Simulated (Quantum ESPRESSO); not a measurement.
# Canted and collinear textures of CaMn2As2

The moments of CaMn2As2 start in several directions and relax. Which textures last, and at what energy?

Calculated with Quantum ESPRESSO 7.5; LDA; plane waves with GBRV 1.5 LDA potentials, no spin-orbit coupling.

### 1. The starting structure

It takes space group P-3m1 (No. 164, trigonal). Conventional cell: a = 4.000 Å, b = 4.000 Å, c = 6.996 Å, α = 90.00°, β = 90.00°, γ = 120.00°. Nearest to Ca lie 6 As at 2.99 Å. Mn has 4 As at 2.41 to 2.44 Å nearest. Nearest to As lie 4 Mn at 2.41 to 2.44 Å and 3 Ca at 2.99 Å. Farther neighbours are not listed.

The cell comes from Materials Project 2023-11-01, a database of computed structures, and need not be the stable phase.

### 2. Start 1: collinear parallel

pw.in

```
&CONTROL
  calculation = 'scf'
  prefix = 'pwscf'
  outdir = './tmp'
  pseudo_dir = './pseudo'
  disk_io = 'nowf'
/
&SYSTEM
  ibrav = 0
  celldm(1) = 8
  nat = 5
  ntyp = 3
  ecutwfc = 34
  ecutrho = 238
  nbnd = 68
  occupations = 'smearing'
  smearing = 'fd'
  degauss = 0.00999582
  noncolin = .true.
  starting_magnetization(1) = 0
  starting_magnetization(2) = 0.2333
  angle1(2) = 0
  angle2(2) = 0
  starting_magnetization(3) = 0
/
&ELECTRONS
  conv_thr = 5d-08
  electron_maxstep = 150
  mixing_beta = 0.3
/
ATOMIC_SPECIES
Ca     40.0780 ca_lda_v1.uspp.F.UPF
Mn     54.9380 mn_lda_v1.5.uspp.F.UPF
As     74.9216 as_lda_v1.uspp.F.UPF
CELL_PARAMETERS alat
   0.9449428353769    0.0000000000000    0.0000000000000
  -0.4724714177002    0.8183445005569    0.0000000000000
   0.0000000000000    0.0000000000000    1.6524556556542
ATOMIC_POSITIONS crystal
Ca      0.0000000000    0.0000000000    0.0000000000
Mn      0.3333333300    0.6666666700    0.6158690000
Mn      0.6666666700    0.3333333300    0.3841310000
As      0.6666666700    0.3333333300    0.7290990000
As      0.3333333300    0.6666666700    0.2709010000
K_POINTS automatic
5 5 3 0 0 0
```

Launch:

```console
> OMP_NUM_THREADS=1 mpirun -n 4 pw.x -nk 4 -in pw.in > pw.out
```

Output:

```text
Program PWSCF v.7.5 starts

     Message from routine setup:
     using ibrav=0 with symmetry is DISCOURAGED, use correct ibrav instead

     K-points division:     npool     =       4
     Subspace diagonalization in iterative solution of the eigenvalue problem:

     bravais-lattice index     =            0
     lattice parameter (alat)  =       8.0000  a.u.
     unit-cell volume          =     654.2466 (a.u.)^3
     number of atoms/cell      =            5
     number of atomic types    =            3
     number of electrons       =        50.00
     number of Kohn-Sham states=           68
     kinetic-energy cutoff     =      34.0000  Ry
     charge density cutoff     =     238.0000  Ry
     scf convergence threshold =      5.0E-08
     mixing beta               =       0.3000
     number of iterations used =            8  plain     mixing
     Exchange-correlation= SLA  PZ   NOGX NOGC
                           (   1   1   0   0   0   0   0)
     Noncollinear calculation without spin-orbit

     celldm(1)=   8.000000  celldm(2)=   0.000000  celldm(3)=   0.000000
     celldm(4)=   0.000000  celldm(5)=   0.000000  celldm(6)=   0.000000

     crystal axes: (cart. coord. in units of alat)
               a(1) = (   0.944943   0.000000   0.000000 )
               a(2) = (  -0.472471   0.818345   0.000000 )
               a(3) = (   0.000000   0.000000   1.652456 )

     reciprocal axes: (cart. coord. in units 2 pi/alat)
               b(1) = (  1.058265  0.610990 -0.000000 )
               b(2) = (  0.000000  1.221979  0.000000 )
               b(3) = (  0.000000 -0.000000  0.605160 )

     PseudoPot. # 1 for Ca read from file:
     ca_lda_v1.uspp.F.UPF
     Pseudo is Ultrasoft + core correction, Zval = 10.0

     PseudoPot. # 2 for Mn read from file:
     mn_lda_v1.5.uspp.F.UPF
     Pseudo is Ultrasoft + core correction, Zval = 15.0

     PseudoPot. # 3 for As read from file:
     as_lda_v1.uspp.F.UPF
     Pseudo is Ultrasoft + core correction, Zval =  5.0

     atomic species   valence    mass     pseudopotential
     Ca               10.00    40.07800     Ca( 1.00)
     Mn               15.00    54.93800     Mn( 1.00)
     As                5.00    74.92160     As( 1.00)

     12 Sym. Ops., with inversion, found

   Cartesian axes

     site n.     atom                  positions (alat units)
         1        Ca     tau(   1) = (   0.0000000   0.0000000   0.0000000  )
         2        Mn     tau(   2) = (  -0.0000000   0.5455630   1.0176962  )
         3        Mn     tau(   3) = (   0.4724714   0.2727815   0.6347594  )
         4        As     tau(   4) = (   0.4724714   0.2727815   1.2048038  )
         5        As     tau(   5) = (  -0.0000000   0.5455630   0.4476519  )

     number of k points=    12  Fermi-Dirac smearing, width (Ry)=  0.0100
                       cart. coord. in units 2pi/alat
        k(    1) = (   0.0000000   0.0000000   0.0000000), wk =   0.0133333
        k(    2) = (   0.0000000   0.0000000   0.2017200), wk =   0.0266667
        k(    3) = (   0.0000000   0.2443959   0.0000000), wk =   0.0800000
        k(    4) = (   0.0000000   0.2443959   0.2017200), wk =   0.0800000
        k(    5) = (   0.0000000   0.4887917   0.0000000), wk =   0.0800000
        [... 7 further k-points ...]

     Dense  grid:    40583 G-vectors     FFT dimensions: (  40,  40,  72)

     Smooth grid:    17503 G-vectors     FFT dimensions: (  30,  30,  50)

     Check: negative core charge=   -0.000012
     Generating pointlists ...
     new r_m :   0.2911 (alat units)  2.3289 (a.u.) for type    1
     new r_m :   0.2351 (alat units)  1.8811 (a.u.) for type    2
     new r_m :   0.2351 (alat units)  1.8811 (a.u.) for type    3

     Initial potential from superposition of free atoms

     starting charge      48.9947, renormalised to      50.0000

 ==============================================================================
     atom number    1 relative position :    0.0000   0.0000   0.0000
     charge :     8.561986  (integrated on a sphere of radius 0.291)
     magnetization :          0.000000    0.000000    0.006709
     magnetization/charge:    0.000000    0.000000    0.000784
     polar coord.: r, theta, phi [deg] :     0.006709    0.000000  360.000000

 ==============================================================================

 ==============================================================================
     atom number    2 relative position :   -0.0000   0.5456   1.0177
     charge :    13.276592  (integrated on a sphere of radius 0.235)
     magnetization :          0.000000    0.000000    3.036654
     magnetization/charge:    0.000000    0.000000    0.228722
     polar coord.: r, theta, phi [deg] :     3.036654    0.000000  360.000000

 ==============================================================================

 ==============================================================================
     atom number    3 relative position :    0.4725   0.2728   0.6348
     charge :    13.276592  (integrated on a sphere of radius 0.235)
     magnetization :          0.000000    0.000000    3.036654
     magnetization/charge:    0.000000    0.000000    0.228722
     polar coord.: r, theta, phi [deg] :     3.036654    0.000000  360.000000

 ==============================================================================

 ==============================================================================
     atom number    4 relative position :    0.4725   0.2728   1.2048
     charge :     2.690808  (integrated on a sphere of radius 0.235)
     magnetization :          0.000000    0.000000    0.038894
     magnetization/charge:    0.000000    0.000000    0.014454
     polar coord.: r, theta, phi [deg] :     0.038894    0.000000  360.000000

 ==============================================================================

 ==============================================================================
     atom number    5 relative position :   -0.0000   0.5456   0.4477
     charge :     2.690808  (integrated on a sphere of radius 0.235)
     magnetization :          0.000000    0.000000    0.038894
     magnetization/charge:    0.000000    0.000000    0.014454
     polar coord.: r, theta, phi [deg] :     0.038894    0.000000  360.000000

 ==============================================================================
     Starting wfcs are   88 randomized atomic wfcs

     Self-consistent Calculation

     iteration #  1     ecut=    34.00 Ry     beta= 0.30
     Davidson diagonalization with overlap
     ethr =  1.00E-02,  avg # of iterations =  2.2

     total energy              =    -576.80457396 Ry
     estimated scf accuracy    <       1.17127985 Ry

     total magnetization       =     0.00     0.00     5.30 Bohr mag/cell
     absolute magnetization    =     5.58 Bohr mag/cell

     iteration #  2     ecut=    34.00 Ry     beta= 0.30
     Davidson diagonalization with overlap
     ethr =  2.34E-03,  avg # of iterations =  3.0

     total energy              =    -576.89972282 Ry
     estimated scf accuracy    <       0.80877692 Ry

     total magnetization       =     0.00    -0.00     4.96 Bohr mag/cell
     absolute magnetization    =     5.62 Bohr mag/cell

     [... further iterations left out ...]

     iteration # 12     ecut=    34.00 Ry     beta= 0.30
     Davidson diagonalization with overlap
     ethr =  2.93E-09,  avg # of iterations =  4.0

     total energy              =    -577.05173365 Ry
     estimated scf accuracy    <       0.00000030 Ry

     total magnetization       =     0.00    -0.00     4.83 Bohr mag/cell
     absolute magnetization    =     5.30 Bohr mag/cell

     iteration # 13     ecut=    34.00 Ry     beta= 0.30
     Davidson diagonalization with overlap
     ethr =  5.96E-10,  avg # of iterations =  2.2

 ==============================================================================
     atom number    1 relative position :    0.0000   0.0000   0.0000
     charge :     8.406636  (integrated on a sphere of radius 0.291)
     magnetization :          0.000000   -0.000000   -0.004166
     magnetization/charge:    0.000000   -0.000000   -0.000496
     polar coord.: r, theta, phi [deg] :     0.004166  180.000000  360.000000

 ==============================================================================

 ==============================================================================
     atom number    2 relative position :   -0.0000   0.5456   1.0177
     charge :    13.113328  (integrated on a sphere of radius 0.235)
     magnetization :         -0.000000    0.000000    2.317647
     magnetization/charge:   -0.000000    0.000000    0.176740
     polar coord.: r, theta, phi [deg] :     2.317647    0.000000  360.000000

 ==============================================================================

 ==============================================================================
     atom number    3 relative position :    0.4725   0.2728   0.6348
     charge :    13.113328  (integrated on a sphere of radius 0.235)
     magnetization :         -0.000000    0.000000    2.317647
     magnetization/charge:   -0.000000    0.000000    0.176740
     polar coord.: r, theta, phi [deg] :     2.317647    0.000000  360.000000

 ==============================================================================

 ==============================================================================
     atom number    4 relative position :    0.4725   0.2728   1.2048
     charge :     2.686984  (integrated on a sphere of radius 0.235)
     magnetization :          0.000000   -0.000000   -0.072300
     magnetization/charge:    0.000000   -0.000000   -0.026907
     polar coord.: r, theta, phi [deg] :     0.072300  180.000000  360.000000

 ==============================================================================

 ==============================================================================
     atom number    5 relative position :   -0.0000   0.5456   0.4477
     charge :     2.686984  (integrated on a sphere of radius 0.235)
     magnetization :          0.000000   -0.000000   -0.072300
     magnetization/charge:    0.000000   -0.000000   -0.026907
     polar coord.: r, theta, phi [deg] :     0.072300  180.000000  360.000000

 ==============================================================================

     End of self-consistent calculation

     [... lines left out ...]
     the Fermi energy is     9.4885 ev

!    total energy              =    -577.05173374 Ry
     estimated scf accuracy    <       0.00000003 Ry
     smearing contrib. (-TS)   =      -0.01824064 Ry
     internal energy E=F+TS    =    -577.03349310 Ry

     The total energy is F=E-TS. E is the sum of the following terms:
     one-electron contribution =    -353.53028586 Ry
     hartree contribution      =     193.17366394 Ry
     xc contribution           =    -126.60238147 Ry
     ewald contribution        =    -290.07448971 Ry

     total magnetization       =     0.00     0.00     4.83 Bohr mag/cell
     absolute magnetization    =     5.30 Bohr mag/cell

     convergence has been achieved in  13 iterations

=------------------------------------------------------------------------------=
   JOB DONE.
=------------------------------------------------------------------------------=
```

Run time: 25 s. Hardware: 4 MPI ranks of Arm Neoverse V2, shared host; peak memory 0.63 GiB; 1.7 min of CPU time.

Spin moment in the atom's sphere by atom:

| atom | x (μB) | y (μB) | z (μB) | size |
| --- | --- | --- | --- | --- |
| Ca1 | 0.00 | 0.00 | 0.00 | 0.00 |
| Mn2 | 0.00 | 0.00 | 2.32 | 2.32 |
| Mn3 | 0.00 | 0.00 | 2.32 | 2.32 |
| As4 | 0.00 | 0.00 | -0.07 | 0.07 |
| As5 | 0.00 | 0.00 | -0.07 | 0.07 |

Numbers from this step:

```
smearing term TS       : 0.2482 eV
magnetization          : 0, 0, 4.825 μB
absolute magnetization : 5.3 μB
final state            : ferromagnetic
```

### 3. Start 2: random 1

Edit pw.in of step 2 so:

```diff
@@ -11,3 +11,3 @@
   nat = 5
-  ntyp = 3
+  ntyp = 4
   ecutwfc = 34
@@ -20,6 +20,10 @@
   starting_magnetization(1) = 0
-  starting_magnetization(2) = 0.2333
-  angle1(2) = 0
-  angle2(2) = 0
-  starting_magnetization(3) = 0
+  starting_magnetization(2) = 0.2332
+  angle1(2) = 39.334
+  angle2(2) = -79.08
+  starting_magnetization(3) = 0.2333
+  angle1(3) = 77.876
+  angle2(3) = -60.524
+  starting_magnetization(4) = 0
+  nosym = .true.
 /
@@ -32,3 +36,4 @@
 Ca     40.0780 ca_lda_v1.uspp.F.UPF
-Mn     54.9380 mn_lda_v1.5.uspp.F.UPF
+Mn1    54.9380 mn_lda_v1.5.uspp.F.UPF
+Mn2    54.9380 mn_lda_v1.5.uspp.F.UPF
 As     74.9216 as_lda_v1.uspp.F.UPF
@@ -40,4 +45,4 @@
 Ca      0.0000000000    0.0000000000    0.0000000000
-Mn      0.3333333300    0.6666666700    0.6158690000
-Mn      0.6666666700    0.3333333300    0.3841310000
+Mn1     0.3333333300    0.6666666700    0.6158690000
+Mn2     0.6666666700    0.3333333300    0.3841310000
 As      0.6666666700    0.3333333300    0.7290990000
```

Output:

```text
     [... lines left out ...]
Program PWSCF v.7.5 starts
     [... lines left out ...]
     number of atoms/cell      =            5
     [... lines left out ...]
     number of electrons       =        50.00
     number of Kohn-Sham states=           68
     kinetic-energy cutoff     =      34.0000  Ry
     charge density cutoff     =     238.0000  Ry
     scf convergence threshold =      5.0E-08
     [... lines left out ...]
     Noncollinear calculation without spin-orbit
     [... lines left out ...]
     No symmetry found
     [... lines left out ...]
     number of k points=    75  Fermi-Dirac smearing, width (Ry)=  0.0100
     [... lines left out ...]
     iteration # 34     ecut=    34.00 Ry     beta= 0.30
     [... lines left out ...]
     atom number    1 relative position :    0.0000   0.0000   0.0000
     [... lines left out ...]
     magnetization :         -0.001346    0.003291   -0.002189
     [... lines left out ...]
     atom number    2 relative position :   -0.0000   0.5456   1.0177
     [... lines left out ...]
     magnetization :          0.741826   -1.823807    1.223213
     [... lines left out ...]
     atom number    3 relative position :    0.4725   0.2728   0.6348
     [... lines left out ...]
     magnetization :          0.752132   -1.830271    1.207188
     [... lines left out ...]
     atom number    4 relative position :    0.4725   0.2728   1.2048
     [... lines left out ...]
     magnetization :         -0.023232    0.056947   -0.038010
     [... lines left out ...]
     atom number    5 relative position :   -0.0000   0.5456   0.4477
     [... lines left out ...]
     magnetization :         -0.023368    0.057033   -0.037800
     [... lines left out ...]
     the Fermi energy is     9.4886 ev
!    total energy              =    -577.05173394 Ry
     estimated scf accuracy    <       0.00000004 Ry
     smearing contrib. (-TS)   =      -0.01824290 Ry
     [... lines left out ...]
     total magnetization       =     1.56    -3.80     2.53 Bohr mag/cell
     absolute magnetization    =     5.30 Bohr mag/cell
     convergence has been achieved in  34 iterations
```

The job ended after 6.1 min (4 MPI ranks; peak memory 0.85 GiB).

Spin moment in the atom's sphere by atom:

| atom | x (μB) | y (μB) | z (μB) | size |
| --- | --- | --- | --- | --- |
| Ca1 | 0.00 | 0.00 | 0.00 | 0.00 |
| Mn2 | 0.74 | -1.82 | 1.22 | 2.32 |
| Mn3 | 0.75 | -1.83 | 1.21 | 2.32 |
| As4 | -0.02 | 0.06 | -0.04 | 0.07 |
| As5 | -0.02 | 0.06 | -0.04 | 0.07 |

Numbers from this step:

```
smearing term TS       : 0.2482 eV
magnetization          : 1.555, -3.804, 2.53 μB
absolute magnetization : 5.301 μB
final state            : ferromagnetic
```

### 4. Start 3: random 2

Edit pw.in of step 3 so:

```diff
@@ -20,8 +20,8 @@
   starting_magnetization(1) = 0
-  starting_magnetization(2) = 0.2332
-  angle1(2) = 39.334
-  angle2(2) = -79.08
+  starting_magnetization(2) = 0.2334
+  angle1(2) = 53.066
+  angle2(2) = -108.979
   starting_magnetization(3) = 0.2333
-  angle1(3) = 77.876
-  angle2(3) = -60.524
+  angle1(3) = 74.038
+  angle2(3) = 57.963
   starting_magnetization(4) = 0
```

Output:

```text
     [... lines left out ...]
Program PWSCF v.7.5 starts
     [... lines left out ...]
     number of atoms/cell      =            5
     [... lines left out ...]
     number of electrons       =        50.00
     number of Kohn-Sham states=           68
     kinetic-energy cutoff     =      34.0000  Ry
     charge density cutoff     =     238.0000  Ry
     scf convergence threshold =      5.0E-08
     [... lines left out ...]
     Noncollinear calculation without spin-orbit
     [... lines left out ...]
     No symmetry found
     [... lines left out ...]
     number of k points=    75  Fermi-Dirac smearing, width (Ry)=  0.0100
     [... lines left out ...]
     iteration # 23     ecut=    34.00 Ry     beta= 0.30
     [... lines left out ...]
     atom number    1 relative position :    0.0000   0.0000   0.0000
     [... lines left out ...]
     magnetization :          0.000006    0.000002    0.000022
     [... lines left out ...]
     atom number    2 relative position :   -0.0000   0.5456   1.0177
     [... lines left out ...]
     magnetization :         -1.262375   -2.575666    0.534687
     [... lines left out ...]
     atom number    3 relative position :    0.4725   0.2728   0.6348
     [... lines left out ...]
     magnetization :          1.263012    2.575770   -0.532393
     [... lines left out ...]
     atom number    4 relative position :    0.4725   0.2728   1.2048
     [... lines left out ...]
     magnetization :          0.005101    0.010418   -0.002184
     [... lines left out ...]
     atom number    5 relative position :   -0.0000   0.5456   0.4477
     [... lines left out ...]
     magnetization :         -0.005114   -0.010419    0.002132
     [... lines left out ...]
     the Fermi energy is     9.6333 ev
!    total energy              =    -577.07009771 Ry
     estimated scf accuracy    <       0.00000004 Ry
     smearing contrib. (-TS)   =      -0.01365899 Ry
     [... lines left out ...]
     total magnetization       =     0.00     0.00     0.00 Bohr mag/cell
     absolute magnetization    =     6.67 Bohr mag/cell
     convergence has been achieved in  23 iterations
```

Elapsed: 4.2 min, on 4 MPI ranks; peak memory 0.85 GiB.

Spin moment in the atom's sphere by atom:

| atom | x (μB) | y (μB) | z (μB) | size |
| --- | --- | --- | --- | --- |
| Ca1 | 0.00 | 0.00 | 0.00 | 0.00 |
| Mn2 | -1.26 | -2.58 | 0.53 | 2.92 |
| Mn3 | 1.26 | 2.58 | -0.53 | 2.92 |
| As4 | 0.01 | 0.01 | 0.00 | 0.01 |
| As5 | -0.01 | -0.01 | 0.00 | 0.01 |

Numbers from this step:

```
smearing term TS       : 0.1858 eV
magnetization          : 0.001, 0, 0.003 μB
absolute magnetization : 6.675 μB
final state            : antiferromagnetic
```

[end of part 1 of 2]

[Logs and program files are shortened in this print: banners, set-up blocks, solver, clock and traceback lines can be left out without a mark of their own.]

[Logs are printed without paths, hosts, clocks, repeated set-up lines and the standing remarks that a program may print on its own settings, such as how far it seeks lower states.]

[Hosts, paths, dates, database ids (printed as entryN), source tags and the programs' standing remarks are cut or masked in the printed files.]

[Where a cell is said to come from a database of computed structures, the database is the Materials Project.]
